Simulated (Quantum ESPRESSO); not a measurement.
# Al(100) under a row of overlayers, part 6 of 8

Wanted: work-function changes of Al(100) along a row of adsorbates.

Quantum ESPRESSO 7.5; plane-wave DFT, PBE, GBRV ultrasoft pseudopotentials.

So far. Step 7 (Projected density of states, H overlayer): The atomic orbitals miss 1.5 % of the occupied states; for empty states the projections can miss much more. Step 8 (Relaxation with pw.x, O overlayer): The relaxation lowers the energy by 20 meV an atom. On the free atoms the largest force ends at 0.016 eV/Å.

## (9) Self-consistent run, O overlayer

Contents of O.esm.in:

```
&control
  prefix = 'O.esm'
  outdir = './out'
  pseudo_dir = './pseudo'
  calculation = 'scf'
  tprnfor = .true.
/
&system
  ibrav = 0
  nat = 6
  ntyp = 2
  ecutwfc = 40
  ecutrho = 200
  occupations = 'smearing'
  smearing = 'mv'
  degauss = 0.02
  assume_isolated = 'esm'
  esm_bc = 'bc1'
/
&electrons
  conv_thr = 1e-07
  mixing_beta = 0.4
  electron_maxstep = 120
  mixing_mode = 'local-TF'
/
ATOMIC_SPECIES
  Al  26.9815  al_pbe_v1.uspp.F.UPF
  O   15.9990  o_pbe_v1.2.uspp.F.UPF
CELL_PARAMETERS angstrom
  2.86378246380552 0.00000000000000 0.00000000000000
  0.00000000000000 2.86378246380552 0.00000000000000
  0.00000000000000 0.00000000000000 27.10000000000000
ATOMIC_POSITIONS crystal
  Al  0.000000000000 0.000000000000 -0.165375993350
  Al  0.500000000000 0.500000000000 -0.090652746050
  Al  0.000000000000 0.000000000000 -0.015929498850
  Al  0.500000000000 0.500000000000 0.060039051650
  Al  0.000000000000 0.000000000000 0.143878964750
  O   0.500000000000 0.500000000000 0.165375993350
K_POINTS automatic
  8 8 1 0 0 0
```

On the command line:

```
> OMP_NUM_THREADS=1 mpirun -n 2 pw.x -nk 2 -in O.esm.in > O.esm.out
```

The log of the run:

```text
[banner, memory and clock lines left out]
Program PWSCF v.7.5 starts
[citation notice left out]

[...]
Message from routine setup:
[...]
bravais-lattice index     =            0
     lattice parameter (alat)  =       5.4118  a.u.
     unit-cell volume          =    1499.8435 (a.u.)^3
     number of atoms/cell      =            6
     number of atomic types    =            2
     number of electrons       =        21.00
     number of Kohn-Sham states=           15
     kinetic-energy cutoff     =      40.0000  Ry
     charge density cutoff     =     200.0000  Ry
     scf convergence threshold =      1.0E-07
     mixing beta               =       0.4000
     number of iterations used =            8  local-TF  mixing
     Exchange-correlation= SLA  PW   PBE  PBE
                           (   1   4   3   4   0   0   0)

     Effective Screening Medium Method
     Boundary Conditions: Vacuum-Slab-Vacuum
     total charge in unit cell        =   0.0000
     grid points for fit at edges     =        4

[...]
PseudoPot. # 1 for Al read from file:
     ./pseudo/al_pbe_v1.uspp.F.UPF
     Pseudo is Ultrasoft + core correction, Zval =  3.0
     Generated by new atomic code, or converted to UPF format
     Using radial grid of  893 points,  3 beta functions with:
                l(1) =   0
                l(2) =   1
                l(3) =   2
     Q(r) pseudized with  8 coefficients,  rinner =    0.900   0.900   0.900
                                                       0.900   0.900

     PseudoPot. # 2 for O  read from file:
     ./pseudo/o_pbe_v1.2.uspp.F.UPF
     Pseudo is Ultrasoft + core correction, Zval =  6.0
     Generated by new atomic code, or converted to UPF format
     Using radial grid of  737 points,  5 beta functions with:
                l(1) =   0
                l(2) =   0
                l(3) =   1
                l(4) =   1
                l(5) =   2
     Q(r) pseudized with  8 coefficients,  rinner =    0.900   0.900   0.900
                                                       0.900   0.900

     atomic species   valence    mass     pseudopotential
     Al                3.00    26.98150     Al( 1.00)
     O                 6.00    15.99900     O ( 1.00)

      8 Sym. Ops. (no inversion) found

[...]
number of k points=    15  Marzari-Vanderbilt smearing, width (Ry)=  0.0200
[...]
Dense  grid:    71623 G-vectors     FFT dimensions: (  25,  25, 240)

     Smooth grid:    51267 G-vectors     FFT dimensions: (  24,  24, 216)

     Initial potential from superposition of free atoms

     starting charge      20.9877, renormalised to      21.0000

     negative rho (up, down):  2.183E-04 0.000E+00
     Starting wfcs are   24 randomized atomic wfcs

     per-process dynamical memory:    58.1 Mb

     Self-consistent Calculation

     iteration #  1     ecut=    40.00 Ry     beta= 0.40
     Davidson diagonalization with overlap
     ethr =  1.00E-02,  avg # of iterations =  4.8

     negative rho (up, down):  1.101E-05 0.000E+00

     total energy              =     -65.70096836 Ry
     estimated scf accuracy    <       0.61265477 Ry

     iteration #  2     ecut=    40.00 Ry     beta= 0.40
[...]
negative rho (up, down):  5.241E-08 0.000E+00

[...]
total energy              =     -65.69792425 Ry
     estimated scf accuracy    <       0.25151826 Ry

     iteration #  3     ecut=    40.00 Ry     beta= 0.40
[...]
negative rho (up, down):  2.055E-05 0.000E+00

[...]
total energy              =     -65.96190763 Ry
     estimated scf accuracy    <       0.21588749 Ry

     iteration #  4     ecut=    40.00 Ry     beta= 0.40
[...]
total energy              =     -65.82272163 Ry
     estimated scf accuracy    <       1.23853426 Ry

     iteration #  5     ecut=    40.00 Ry     beta= 0.40
[...]
negative rho (up, down):  8.328E-06 0.000E+00

[...]
total energy              =     -65.87921300 Ry
     estimated scf accuracy    <       0.15939632 Ry

     iteration #  6     ecut=    40.00 Ry     beta= 0.40
[...]
negative rho (up, down):  2.588E-05 0.000E+00

[...]
total energy              =     -65.86727341 Ry
     estimated scf accuracy    <       0.16071562 Ry

[...]
iteration # 43     ecut=    40.00 Ry     beta= 0.40
[...]
negative rho (up, down):  2.105E-04 0.000E+00

[...]
total energy              =     -65.87951250 Ry
     estimated scf accuracy    <       0.00000364 Ry

     iteration # 44     ecut=    40.00 Ry     beta= 0.40
[...]
negative rho (up, down):  2.404E-04 0.000E+00

[...]
total energy              =     -65.87950593 Ry
     estimated scf accuracy    <       0.00000033 Ry

     iteration # 45     ecut=    40.00 Ry     beta= 0.40
[...]
negative rho (up, down):  2.386E-04 0.000E+00

[...]
total energy              =     -65.87950761 Ry
     estimated scf accuracy    <       0.00000038 Ry

     iteration # 46     ecut=    40.00 Ry     beta= 0.40
[...]
negative rho (up, down):  2.933E-04 0.000E+00

[...]
End of self-consistent calculation

          k = 0.0000 0.0000 0.0000 (  6479 PWs)   bands (ev):

   -24.6138 -14.6930 -13.6395 -12.1128 -10.3401  -8.8038  -8.8038  -8.1589
    -6.5621  -4.4329  -2.2795  -0.6928  -0.3866   0.2147   0.6455

          k = 0.0000 0.1250 0.0000 (  6455 PWs)   bands (ev):

   -24.5131 -14.4137 -13.3744 -11.8896 -10.1658  -9.5953  -8.7476  -7.9292
    -6.2287  -3.8873  -2.0189  -1.5218  -0.5566  -0.4251  -0.1231

[...]
the Fermi energy is    -4.0710 ev

!    total energy              =     -65.87949547 Ry
     estimated scf accuracy    <       0.00000008 Ry
     smearing contrib. (-TS)   =       0.00012566 Ry
     internal energy E=F+TS    =     -65.87962113 Ry

     The total energy is F=E-TS. E is the sum of the following terms:
     one-electron contribution =    1363.82316393 Ry
     hartree contribution      =    -679.70817871 Ry
     xc contribution           =     -28.56355211 Ry
     ewald contribution        =    -721.43105424 Ry

     convergence has been achieved in  46 iterations

     negative rho (up, down):  2.933E-04 0.000E+00

     Forces acting on atoms (cartesian axes, Ry/au):

     atom    1 type  1   force =     0.00000000    0.00000000   -0.00520637
     atom    2 type  1   force =     0.00000000    0.00000000    0.01357006
     atom    3 type  1   force =     0.00000000    0.00000000   -0.00812502
     atom    4 type  1   force =     0.00000000    0.00000000   -0.00004990
     atom    5 type  1   force =     0.00000000    0.00000000    0.00003260
     atom    6 type  2   force =     0.00000000    0.00000000   -0.00020005

     Total force =     0.016653     Total SCF correction =     0.000165

[...]
```

Wall time 71 s (2 MPI ranks of Intel Xeon Platinum 8375C at 2.90GHz (Ice Lake), shared host); peak memory 0.37 GiB.

Numbers from this step:

| Item | Value |
| --- | --- |
| free energy | -896.3362 eV |
| Fermi energy | -4.071 eV |
| vacuum line at the lower end of the cell, over the Fermi level | 4.299 eV |
| vacuum line at the upper end of the cell, over the Fermi level | 3.843 eV |

The potential energy, planar mean oscillates, so the rows of the table below give means over windows of 2.03 Å about each position, cut where the curve ends. Its maxima inside the range that stand out by 2 % of the span (Å: eV): -3.5: -2.06, -1.5: -1.83, 0.6: -1.73, 2.7: -0.641. Its minima: -4.5: -11.8, -2.5: -11.9, -0.5: -11.9, 1.6: -11.9, 4.3: -17.1.

Electrostatic potential energy of an electron; zero at the Fermi level. Table of potential energy, planar mean by z; means over each step:

z (Å), potential energy, planar mean (eV) and a bar from the least value:
```
   -12.54        4.3 ##############################
   -10.51        4.3 ##############################
    -8.48        4.3 ##############################
    -6.45        3.4 ############################
    -4.42       -6.4 #######
    -2.39       -6.7 #######
    -0.36       -6.6 #######
     1.67       -6.5 #######
     3.70       -9.9 
     5.73        1.7 #########################
     7.76        3.8 #############################
     9.79        3.8 #############################
    11.82        3.8 #############################
```

The covered face stands at 3.84 eV against 4.20 eV when clean.

Inside the slab this potential holds the local part of the pseudopotentials, which can be repulsive at the nuclei; only its value in the vacuum has a meaning of its own.

## (10) Projections on atomic orbitals, O overlayer

Contents of O.pdos.in:

```
&projwfc
  prefix = 'O.esm'
  outdir = './out'
  filpdos = 'O.pdos'
  Emin = -12.071
  Emax = -0.071
  DeltaE = 0.1
  ngauss = 0
  degauss = 0.01
/
```

On the command line:

```
> OMP_NUM_THREADS=1 mpirun -n 2 projwfc.x -in O.pdos.in > O.pdos.out
```

The log of the run:

```text
[banner, memory and clock lines left out]
Program PROJWFC v.7.5 starts

          URL

     ./out/O.esm.save/

     IMPORTANT: XC functional enforced from input :
     Exchange-correlation= PBE
                           (   1   4   3   4   0   0   0)
     Any further DFT definition will be discarded
     Please, verify this is what you really want

     negative rho (up, down):  2.933E-04 0.000E+00

     Gaussian broadening (read from input): ngauss,degauss=   0    0.010000

     Calling projwave ....

  Problem Sizes
  natomwfc =           24
  nbnd     =           15
  nkstot   =           15
  npwx     =         3298
  nkb      =           58

     Atomic states used for projection
     (read from pseudopotential files):

     state #   1: atom   1 (Al ), wfc  1 (l=0 m= 1)
     state #   2: atom   1 (Al ), wfc  2 (l=1 m= 1)
     state #   3: atom   1 (Al ), wfc  2 (l=1 m= 2)
     state #   4: atom   1 (Al ), wfc  2 (l=1 m= 3)
     state #   5: atom   2 (Al ), wfc  1 (l=0 m= 1)
     state #   6: atom   2 (Al ), wfc  2 (l=1 m= 1)
     state #   7: atom   2 (Al ), wfc  2 (l=1 m= 2)
     state #   8: atom   2 (Al ), wfc  2 (l=1 m= 3)
     state #   9: atom   3 (Al ), wfc  1 (l=0 m= 1)
     state #  10: atom   3 (Al ), wfc  2 (l=1 m= 1)
     state #  11: atom   3 (Al ), wfc  2 (l=1 m= 2)
     state #  12: atom   3 (Al ), wfc  2 (l=1 m= 3)
     state #  13: atom   4 (Al ), wfc  1 (l=0 m= 1)
     state #  14: atom   4 (Al ), wfc  2 (l=1 m= 1)
     state #  15: atom   4 (Al ), wfc  2 (l=1 m= 2)
     state #  16: atom   4 (Al ), wfc  2 (l=1 m= 3)
     state #  17: atom   5 (Al ), wfc  1 (l=0 m= 1)
     state #  18: atom   5 (Al ), wfc  2 (l=1 m= 1)
     state #  19: atom   5 (Al ), wfc  2 (l=1 m= 2)
     state #  20: atom   5 (Al ), wfc  2 (l=1 m= 3)
     state #  21: atom   6 (O  ), wfc  1 (l=0 m= 1)
     state #  22: atom   6 (O  ), wfc  2 (l=1 m= 1)
     state #  23: atom   6 (O  ), wfc  2 (l=1 m= 2)
     state #  24: atom   6 (O  ), wfc  2 (l=1 m= 3)

[... projections of each state ...]
Lowdin Charges:

     Atom #   1: total charge =   2.9499, s =  1.1148,
     Atom #   1: total charge =   2.9499, p =  1.8351, pz=  0.5694, px=  0.6328, py=  0.6328,
     Atom #   2: total charge =   2.9663, s =  0.9238,
     Atom #   2: total charge =   2.9663, p =  2.0425, pz=  0.6755, px=  0.6835, py=  0.6835,
     Atom #   3: total charge =   2.9672, s =  0.9421,
     Atom #   3: total charge =   2.9672, p =  2.0251, pz=  0.6657, px=  0.6797, py=  0.6797,
     Atom #   4: total charge =   2.9693, s =  0.9665,
     Atom #   4: total charge =   2.9693, p =  2.0028, pz=  0.6506, px=  0.6761, py=  0.6761,
     Atom #   5: total charge =   2.1032, s =  0.7241,
     Atom #   5: total charge =   2.1032, p =  1.3792, pz=  0.4988, px=  0.4402, py=  0.4402,
     Atom #   6: total charge =   6.7677, s =  1.7402,
     Atom #   6: total charge =   6.7677, p =  5.0275, pz=  1.8067, px=  1.6104, py=  1.6104,
     Spilling Parameter:   0.0132

Note: The following floating-point exceptions are signalling: IEEE_DIVIDE_BY_ZERO IEEE_UNDERFLOW_FLAG IEEE_DENORMAL
Note: The following floating-point exceptions are signalling: IEEE_DIVIDE_BY_ZERO IEEE_UNDERFLOW_FLAG IEEE_DENORMAL
```

Run time: 1.4 s. Hardware: 2 MPI ranks; peak memory 0.1 GiB.

Read from the output:

| Item | Value |
| --- | --- |
| spilling of the projection | 0.0132 |

Projected DOS an atom over height of the atomic layer and energy from the Fermi level. Columns are the atomic layers from the bottom up.

Ten even steps from '0' (0.02 states/eV) to '9' (1.70 states/eV), each cell a mean:
```
211120
212110
221310
311210
222110
322210
211100
211200
212201
332300
101101
222101
111101
111107
111109
111108
121116
112103
000015
111101
000014
121123
```
Columns: height of the atomic layer (Å) from -4.48 to 4.48 (not evenly spaced); rows upwards: energy from the Fermi level (eV) from -8 to 1.5.

The atomic orbitals miss 1.3 % of the occupied states; for empty states the projections can miss much more.

(Part 6 of 8 ends here.)

[Logs are printed without paths, hosts, clocks, repeated set-up lines and the standing remarks that a program may print on its own settings, such as how far it seeks lower states.]

[Hosts, paths, dates, database ids (printed as entryN), source tags and the programs' standing remarks are cut or masked in the printed files.]

[Maps of the electrostatic potential energy from the unnamed code leave out the sawtooth potential of an applied field or a dipole correction, so their vacuum need not be flat; planar profiles and work functions include it.]
